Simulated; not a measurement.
## Te2W monolayer (2H) under biaxial strain in the plane of the sheet

Wanted: the shifts of the zone-centre modes of Te2W monolayer (2H) with strain.

Main program and level: unnamed code; DFT PBEsol, scalar-relativistic, plane waves, PAW; PAW set soft_1.

Report form: the programs' logs are mostly left out.

### 1. Set-up

The cell holds 3 atoms: 1 W and 2 Te. Its edges and angles: a = 3.530 Å, b = 3.530 Å, c = 31.000 Å, α = 90.0°, β = 90.0°, γ = 120.0°. Vacuum lies along c. The height across the vacuum is the one that the program set for its solve, not the one typed.

### 2. Relaxation

Harmonic phonons are second derivatives at a point where the forces vanish, and they are wanted at zero stress, so atoms and cell are relaxed first. The program lengthens the typed cell of 20.0 Å along the normal to 31.0 Å, as its cut-off of the electrostatics needs, and moves no atom.

input.yaml reads:

```yaml
crystal:
  lattice:
    - [3.53, 0.0, 0.0]
    - [-1.765, 3.05707, 0.0]
    - [0.0, 0.0, 20.0]
  atoms:
    - { symbol: W, position: [0.333333, 0.666667, 0.5] }
    - { symbol: Te, position: [0.666667, 0.333333, 0.59] }
    - { symbol: Te, position: [0.666667, 0.333333, 0.41] }
  periodic: [true, true, false]
kpoints:
  mp_grid: { grid: [9, 9, 1] }
hamiltonian:
  xc: pbesol
  pseudopotentials: { kind: paw, paw: { folder: soft_1 }, xc_functional: pbe }
scf:
  occupations: { method: gaussian, width: 0.02 }
output:
  forces: true
  stress: true
  eigenvalues: true
  write_density: true
  write_potential: true
  elf: true
  volumetric_format: npy
relax:
  adjacent_minimum: "off"
  f_tol: 0.005
  max_steps: 80
  cell: { stress_2d_tol: 0.02 }
```

On the command line:

```
dft run input.yaml --threads 4 --pin off --max-ram 16384MiB --backend cpu --events-out ev --progress --plain --runs-dir out
```

Wall time 23 s (4 threads of Arm Neoverse V2, shared host); peak memory 0.63 GiB.

Step by step:

```
step  energy less that of the first step (eV)  largest force component (eV/Å)  volume (Å³)
   1                                   0.0000                          0.0481       334.54
   2                                  -0.0068                          0.0778       325.95
   3                                  -0.0075                          0.0596       327.73
   4                                  -0.0077                          0.0068       328.20
   5                                  -0.0078                          0.0001       328.01
  6*                                  -0.0074                          0.0003       328.01
```

Relaxation steps marked * repeat the geometry before them on a plane-wave basis chosen anew for their cell, so energy and pressure can jump there.

Forces are held to the 12 operations that the run works with; a distortion that breaks them can't arise in this run.

```
cell as run  before  after  change
      a (Å)   3.530  3.495  -1.0 %
      b (Å)   3.530  3.495  -1.0 %
```

The atoms that moved most (Å, along periodic axes as changes of fractional coordinates times the final cell, across vacuum about the mean position):

```
atom     dx     dy      dz  length
 Te3  0.000  0.000  -0.011   0.011
 Te2  0.000  0.000   0.011   0.011
```

Final coordinates:

```cif
data_structure
_symmetry_space_group_name_H-M 'P 1'
_symmetry_Int_Tables_number 1
_cell_length_a 3.4954
_cell_length_b 3.4954
_cell_length_c 31.0000
_cell_angle_alpha 90.000
_cell_angle_beta 90.000
_cell_angle_gamma 120.000
_cell_volume 328.01
loop_
_atom_site_label
_atom_site_type_symbol
_atom_site_fract_x
_atom_site_fract_y
_atom_site_fract_z
_atom_site_occupancy
W1 W 0.33333 0.66667 0.32258 1
Te2 Te 0.66667 0.33333 0.38099 1
Te3 Te 0.66667 0.33333 0.26417 1
```

Numbers from this step:

```
gap on the k-mesh : 1.206 eV
area per atom     : 3.527 Å²
```

Valence density in the ac plane at fractional y = 0.333, with atoms of Te within 0.2 Å of it. It is the smooth field of the valence electrons, not physical close to the nuclei.

Ten steps, logarithmic in the rise over the least value, from '_' (0 e/Å³) to '@' (11 e/Å³), each cell a mean:
```
____________________________
____________________________
____________________________
____________________________
____________________________
____________________________
____________________________
____________________________
____________________________
____________________________
____________________________
____________________________
____________________________
____________..............__
::......::--==##%%@@@@##++--
::::::::::----==******++==--
----------::::----------::::
::::..::::--==##@@@@@@%%**==
..______....::--======--::::
____________________________
____________________________
____________________________
____________________________
____________________________
```
Columns run along a (3.5 Å), rows up along c (31.0 Å). Atoms in or near the plane, at fractional coordinates: Te at (0.67, 0.38), Te at (0.67, 0.26).

ELF in the ac plane at fractional y = 0.333, with atoms of Te within 0.2 Å of it. It is the smooth field of the valence electrons, not physical close to the nuclei.

Values, 24 rows by 14 columns, each cell a mean:
```
0.00 0.00 0.00 0.00 0.00 0.00 0.00 0.00 0.00 0.00 0.00 0.00 0.00 0.00
0.00 0.00 0.00 0.00 0.00 0.00 0.00 0.00 0.00 0.00 0.00 0.00 0.00 0.00
0.00 0.00 0.00 0.00 0.00 0.00 0.00 0.00 0.00 0.00 0.00 0.00 0.00 0.00
0.00 0.00 0.00 0.00 0.00 0.00 0.00 0.00 0.00 0.00 0.00 0.00 0.00 0.00
0.00 0.00 0.00 0.00 0.00 0.00 0.00 0.00 0.00 0.00 0.00 0.00 0.00 0.00
0.00 0.00 0.00 0.00 0.00 0.00 0.00 0.00 0.00 0.00 0.00 0.00 0.00 0.00
0.00 0.00 0.00 0.00 0.00 0.00 0.00 0.00 0.00 0.00 0.00 0.00 0.00 0.00
0.00 0.00 0.00 0.00 0.00 0.00 0.00 0.00 0.00 0.00 0.00 0.00 0.00 0.00
0.00 0.00 0.00 0.00 0.00 0.00 0.00 0.00 0.00 0.00 0.00 0.00 0.00 0.00
0.00 0.00 0.00 0.00 0.00 0.00 0.00 0.00 0.00 0.00 0.00 0.00 0.00 0.00
0.00 0.00 0.00 0.00 0.00 0.00 0.00 0.00 0.00 0.00 0.00 0.00 0.00 0.00
0.00 0.00 0.00 0.00 0.00 0.00 0.00 0.00 0.00 0.00 0.00 0.00 0.00 0.00
0.01 0.00 0.00 0.00 0.01 0.03 0.06 0.12 0.17 0.19 0.18 0.14 0.09 0.04
0.27 0.09 0.04 0.05 0.19 0.42 0.62 0.73 0.76 0.77 0.77 0.74 0.68 0.54
0.55 0.35 0.19 0.25 0.48 0.58 0.52 0.36 0.24 0.20 0.21 0.30 0.45 0.56
0.41 0.29 0.21 0.24 0.36 0.46 0.47 0.40 0.32 0.28 0.30 0.37 0.44 0.48
0.28 0.22 0.21 0.21 0.25 0.33 0.38 0.37 0.33 0.31 0.32 0.36 0.39 0.36
0.54 0.39 0.25 0.31 0.50 0.54 0.45 0.26 0.12 0.09 0.10 0.20 0.37 0.51
0.44 0.18 0.08 0.11 0.33 0.58 0.70 0.72 0.70 0.68 0.69 0.72 0.72 0.67
0.05 0.02 0.01 0.01 0.03 0.10 0.21 0.33 0.40 0.43 0.42 0.36 0.27 0.16
0.00 0.00 0.00 0.00 0.00 0.00 0.00 0.01 0.01 0.01 0.01 0.01 0.01 0.00
0.00 0.00 0.00 0.00 0.00 0.00 0.00 0.00 0.00 0.00 0.00 0.00 0.00 0.00
0.00 0.00 0.00 0.00 0.00 0.00 0.00 0.00 0.00 0.00 0.00 0.00 0.00 0.00
0.00 0.00 0.00 0.00 0.00 0.00 0.00 0.00 0.00 0.00 0.00 0.00 0.00 0.00
```
Columns run along a (3.5 Å), rows up along c (31.0 Å). Atoms in or near the plane, at fractional coordinates: Te at (0.67, 0.38), Te at (0.67, 0.26).

Electrostatic potential energy in the ac plane at fractional y = 0.333, with atoms of Te within 0.2 Å of it. With pseudopotentials it is smooth inside the atoms' cores, unlike the true potential.

Values in eV, 24 rows by 14 columns, each cell a mean:
```
  0   0   0   0   0   0   0   0   0   0   0   0   0   0
  0   0   0   0   0   0   0   0   0   0   0   0   0   0
  0   0   0   0   0   0   0   0   0   0   0   0   0   0
  0   0   0   0   0   0   0   0   0   0   0   0   0   0
  0   0   0   0   0   0   0   0   0   0   0   0   0   0
  0   0   0   0   0   0   0   0   0   0   0   0   0   0
  0   0   0   0   0   0   0   0   0   0   0   0   0   0
  0   0   0   0   0   0   0   0   0   0   0   0   0   0
  0   0   0   0   0   0   0   0   0   0   0   0   0   0
  0   0   0   0   0   0   0   0   0   0   0   0   0   0
  0   0   0   0   0   0   0   0   0   0   0   0   0   0
  0   0   0   0   0   0   0   0   0   0   0   0   0   0
  0   0   0   0   0   0   0   0   0   0   0   0   0   0
 -1  -1  -1  -1  -1  -1  -2  -3  -3  -4  -4  -3  -2  -1
 -7  -4  -2  -3  -6 -13 -23 -26 -16 -12 -13 -22 -26 -19
 -8  -7  -8  -8  -7  -9 -13 -18 -18 -17 -17 -18 -16 -11
 -9 -11 -13 -12 -10  -8  -7  -8 -10 -11 -10  -9  -7  -7
 -8  -4  -3  -4  -6 -14 -27 -28 -15  -9 -11 -23 -30 -21
 -2  -1  -1  -1  -2  -3  -6 -11 -13 -14 -14 -12  -9  -5
  0   0   0   0   0   0   0   0   0   0   0   0   0   0
  0   0   0   0   0   0   0   0   0   0   0   0   0   0
  0   0   0   0   0   0   0   0   0   0   0   0   0   0
  0   0   0   0   0   0   0   0   0   0   0   0   0   0
  0   0   0   0   0   0   0   0   0   0   0   0   0   0
```
Columns run along a (3.5 Å; values clipped at the 3rd and 97th percentile), rows up along c (31.0 Å). Atoms in or near the plane, at fractional coordinates: Te at (0.67, 0.38), Te at (0.67, 0.26).

### 3. Tight relaxation

Phonons need small forces and stress, so the relaxation is finished with tight tolerances on 9×9×1 k points.

input.yaml, the sections that differ from step 2:

```yaml
crystal:
  lattice:
    - [3.4953824716, 0.0, 0.0]
    - [-1.7476912358, 3.0270900164, 0.0]
    - [0.0, 0.0, 31.0]
  atoms:
    - { symbol: W, position: [0.3333333333, 0.6666666667, 0.3225806452] }
    - { symbol: Te, position: [0.6666666667, 0.3333333333, 0.3809922086] }
    - { symbol: Te, position: [0.6666666667, 0.3333333333, 0.2641690817] }
  periodic: [true, true, false]
scf:
  occupations: { method: fixed }
relax:
  adjacent_minimum: "off"
  f_tol: 0.001
  max_steps: 60
  cell: { stress_2d_tol: 0.002 }
# kpoints, hamiltonian, output: as in step 2
```

Elapsed: 15 s, on 4 threads; peak memory 0.62 GiB; 57 s of CPU time.

Little changed from the start: no atom moved by 0.005 Å and no cell edge by 0.1 %.

ELF in the ac plane at fractional y = 0.333, with atoms of Te within 0.2 Å of it. It is the smooth field of the valence electrons, not physical close to the nuclei.

Ten even steps from '0' (0.00) to '9' (0.77), each cell a mean:
```
00000000000000
00000000000000
00000000000000
00000000000000
00000000000000
00000000000000
00000000000000
00000000000000
00000000000000
00000000000000
00000000000000
00000000000000
00000001222110
31002579999986
74236764322357
53234565433456
32223444434444
75336753111246
52014799988998
00000124555432
00000000000000
00000000000000
00000000000000
00000000000000
```
Columns run along a (3.5 Å), rows up along c (31.0 Å). Atoms in or near the plane, at fractional coordinates: Te at (0.67, 0.38), Te at (0.67, 0.26).

Electrostatic potential energy in the ac plane at fractional y = 0.333, with atoms of Te within 0.2 Å of it. With pseudopotentials it is smooth inside the atoms' cores, unlike the true potential.

Ten even steps from '0' (-30 eV) to '9' (0 eV), each cell a mean:
```
99999999999999
99999999999999
99999999999999
99999999999999
99999999999999
99999999999999
99999999999999
99999999999999
99999999999999
99999999999999
99999999999999
99999999999999
99999999999999
99999999888999
78998521455213
77777754344346
76556777666677
78887510476202
99999876555578
99999999999999
99999999999999
99999999999999
99999999999999
99999999999999
```
Columns run along a (3.5 Å; values clipped at the 3rd and 97th percentile), rows up along c (31.0 Å). Atoms in or near the plane, at fractional coordinates: Te at (0.67, 0.38), Te at (0.67, 0.26).

Valence density in the ac plane at fractional y = 0.333, with atoms of Te within 0.2 Å of it. It is the smooth field of the valence electrons, not physical close to the nuclei.

Ten steps, logarithmic in the rise over the least value, from '0' (0 e/Å³) to '9' (11 e/Å³), each cell a mean:
```
00000000000000
00000000000000
00000000000000
00000000000000
00000000000000
00000000000000
00000000000000
00000000000000
00000000000000
00000000000000
00000000000000
00000000000000
00000000000000
00000011111110
21112347899753
22222334666543
33333223333322
22122347999864
10001123444322
00000000000000
00000000000000
00000000000000
00000000000000
00000000000000
```
Columns run along a (3.5 Å), rows up along c (31.0 Å). Atoms in or near the plane, at fractional coordinates: Te at (0.67, 0.38), Te at (0.67, 0.26).

The largest force component left is 0.0091 meV/Å, within the tolerances set.

### 4. Modes at rest

Phonons follow from the second derivative of the energy, found here by linear response.

The modes at rest are the reference of the series.

input.yaml, the sections that differ from step 3:

```yaml
crystal:
  lattice:
    - [3.4952615932, 0.0, 0.0]
    - [-1.7476307966, 3.0269853326, 0.0]
    - [0.0, 0.0, 31.0]
  atoms:
    - { symbol: W, position: [0.3333333333, 0.6666666667, 0.3225806452] }
    - { symbol: Te, position: [0.6666666667, 0.3333333333, 0.3809943546] }
    - { symbol: Te, position: [0.6666666667, 0.3333333333, 0.2641669358] }
  periodic: [true, true, false]
output:
  eigenvalues: true
phonons:
  method: dfpt
# kpoints, hamiltonian, scf: as in step 3
# relax: removed
```

Elapsed: 44 s, on 4 threads; peak memory 1.2 GiB.

Numbers from this step:

| Quantity | Value |
| --- | --- |
| sum-rule residual before enforcement | 1.69e-4 eV/Å² |
| point group | -6m2 |
| highest optical mode at the zone centre (no LO-TO term) | 247.3 cm⁻¹ |
| lowest optical zone-centre mode | 122.0 cm⁻¹ |

Without the LO-TO term. Patterns of degenerate modes are one choice out of their space. The modes at Γ (shares of kinetic energy by element, %):

```
mode  frequency (cm⁻¹)  symmetry  W %  Te %
   1               0.0  acoustic   42    58
   2               0.0  acoustic   42    58
   3               0.0  acoustic   42    58
   4             122.0       E''    0   100
   5             122.0       E''    0   100
   6             178.9       A1'    0   100
   7             198.3        E'   58    42
   8             198.3        E'   58    42
   9             247.3      A2''   58    42
```

Displacements in mode 4 (122.0 cm⁻¹), the largest set to 1:
```
W1   0.00  0.00  0.00
Te2  0.31  1.00  0.00
Te3 -0.31 -1.00  0.00
```

Displacements in mode 7 (198.3 cm⁻¹), the largest set to 1:
```
W1   0.00  1.00  0.00
Te2  0.00 -0.72  0.00
Te3  0.00 -0.72  0.00
```

Before it was imposed, the acoustic sum rule was missed by 1.7e-4 eV/Å². Small misses are needed for a sound result but don't prove that mesh and cutoff are converged. The lowest optical mode is real, 122 cm⁻¹.

### 5. A member of the series: biaxial strain of +5 % in the plane of the sheet

The cell takes a biaxial strain of +5 % in the plane of the sheet. The cell is held, and the atoms relax in it.

input.yaml, the sections that differ from step 4:

```yaml
crystal:
  lattice:
    - [3.6700246727, 0.0, 0.0]
    - [-1.8350123364, 3.1783345991, 0.0]
    - [0.0, 0.0, 31.0]
  atoms:
    - { symbol: W, position: [0.3333333333, 0.6666666667, 0.3225806452] }
    - { symbol: Te, position: [0.6666666667, 0.3333333333, 0.3792427984] }
    - { symbol: Te, position: [0.6666666667, 0.3333333333, 0.265918492] }
  periodic: [true, true, false]
scf:
  occupations: { method: gaussian, width: 0.02 }
output:
  forces: true
  stress: true
  eigenvalues: true
relax:
  adjacent_minimum: "off"
  f_tol: 0.001
  max_steps: 60
# kpoints, hamiltonian: as in step 4
# phonons: removed
```

It took 18 s on 4 threads; peak memory 0.66 GiB.

The steps of the relaxation:

```
step  energy less that of the first step (eV)  largest force component (eV/Å)
   1                                   0.0000                          0.1830
   2                                   0.0206                          0.6046
   3                                  -0.0023                          0.0122
   4                                  -0.0023                          0.0001
   5                                  -0.0023                          0.0001
```

Relaxation step 2 was tried and not accepted.

Forces are held to the 12 operations that the run works with; a distortion that breaks them can't arise in this run.

The atoms that moved most (Å):

```
atom     dx     dy      dz  length
 Te2  0.000  0.000  -0.013   0.013
 Te3  0.000  0.000   0.013   0.013
```

Final coordinates:

```xyz
3
Lattice="3.6700 0.0000 0.0000 -1.8350 3.1783 0.0000 0.0000 0.0000 31.0000" Properties=species:S:1:pos:R:3
W     0.0000    2.1189   10.0000
Te    1.8350    1.0594   11.7440
Te    1.8350    1.0594    8.2560
```

Numbers from this step:

| Item | Value |
| --- | --- |
| gap on the k-mesh | 0.7410 eV |
| area per atom | 3.888 Å² |

The largest force component left is 0.12 meV/Å.

### 6. Zone-centre modes of the member: biaxial strain of +5 % in the plane of the sheet

The zone-centre modes follow for biaxial strain of +5 % in the plane of the sheet.

input.yaml, the sections that differ from step 5:

```yaml
crystal:
  lattice:
    - [3.6700246727, 0.0, 0.0]
    - [-1.8350123364, 3.1783345991, 0.0]
    - [0.0, 0.0, 31.0]
  atoms:
    - { symbol: W, position: [0.3333333333, 0.6666666667, 0.3225806452] }
    - { symbol: Te, position: [0.6666666667, 0.3333333333, 0.3788389638] }
    - { symbol: Te, position: [0.6666666667, 0.3333333333, 0.2663223266] }
  periodic: [true, true, false]
scf:
  occupations: { method: fixed }
output:
  eigenvalues: true
phonons:
  method: dfpt
# kpoints, hamiltonian: as in step 5
# relax: removed
```

Elapsed: 55 s, on 4 threads; peak memory 1.3 GiB; 3.4 min of CPU time.

Numbers from this step:

```yaml
sum_rule_residual_before_enforcement: 1.34e-4 eV/Å²
highest_optical_mode_at_the_zone_centre_no_lo_to_term: 236.4 cm⁻¹
lowest_optical_zone_centre_mode: 118.5 cm⁻¹
```

Without the LO-TO term. Patterns of degenerate modes are one choice out of their space. The modes at Γ (shares of kinetic energy by element, %):

```
mode  frequency (cm⁻¹)  symmetry  W %  Te %
   1               0.0  acoustic   42    58
   2               0.0  acoustic   42    58
   3               0.0  acoustic   42    58
   4             118.5       E''    0   100
   5             118.5       E''    0   100
   6             177.9       A1'    0   100
   7             190.4        E'   58    42
   8             190.4        E'   58    42
   9             236.4      A2''   58    42
```

The lowest optical mode is real, 118 cm⁻¹, and the highest lies at 236.4 cm⁻¹.

Between step 4 and this run (strain 5 %) the value for the highest optical mode at the zone centre (no LO-TO term) moves from 247 cm⁻¹ to 236 cm⁻¹ (-4 %).

### 7. A member of the series: biaxial strain of -3 % in the plane of the sheet

The cell takes a biaxial strain of -3 % in the plane of the sheet. The cell is held, and the atoms relax in it.

input.yaml, the sections that differ from step 6:

```yaml
crystal:
  lattice:
    - [3.3904037455, 0.0, 0.0]
    - [-1.6952018727, 2.9361757727, 0.0]
    - [0.0, 0.0, 31.0]
  atoms:
    - { symbol: W, position: [0.3333333333, 0.6666666667, 0.3225806452] }
    - { symbol: Te, position: [0.6666666667, 0.3333333333, 0.3819365766] }
    - { symbol: Te, position: [0.6666666667, 0.3333333333, 0.2632247138] }
  periodic: [true, true, false]
scf:
  occupations: { method: gaussian, width: 0.02 }
output:
  forces: true
  stress: true
  eigenvalues: true
relax:
  adjacent_minimum: "off"
  f_tol: 0.001
  max_steps: 60
# kpoints, hamiltonian: as in step 6
# phonons: removed
```

The job ended after 15 s (4 threads; peak memory 0.61 GiB).

[end of part 1 of 2]

[Logs are printed without paths, hosts, clocks, repeated set-up lines and the standing remarks that a program may print on its own settings, such as how far it seeks lower states.]

[Hosts, paths, dates, database ids (printed as entryN), source tags and the programs' standing remarks are cut or masked in the printed files.]
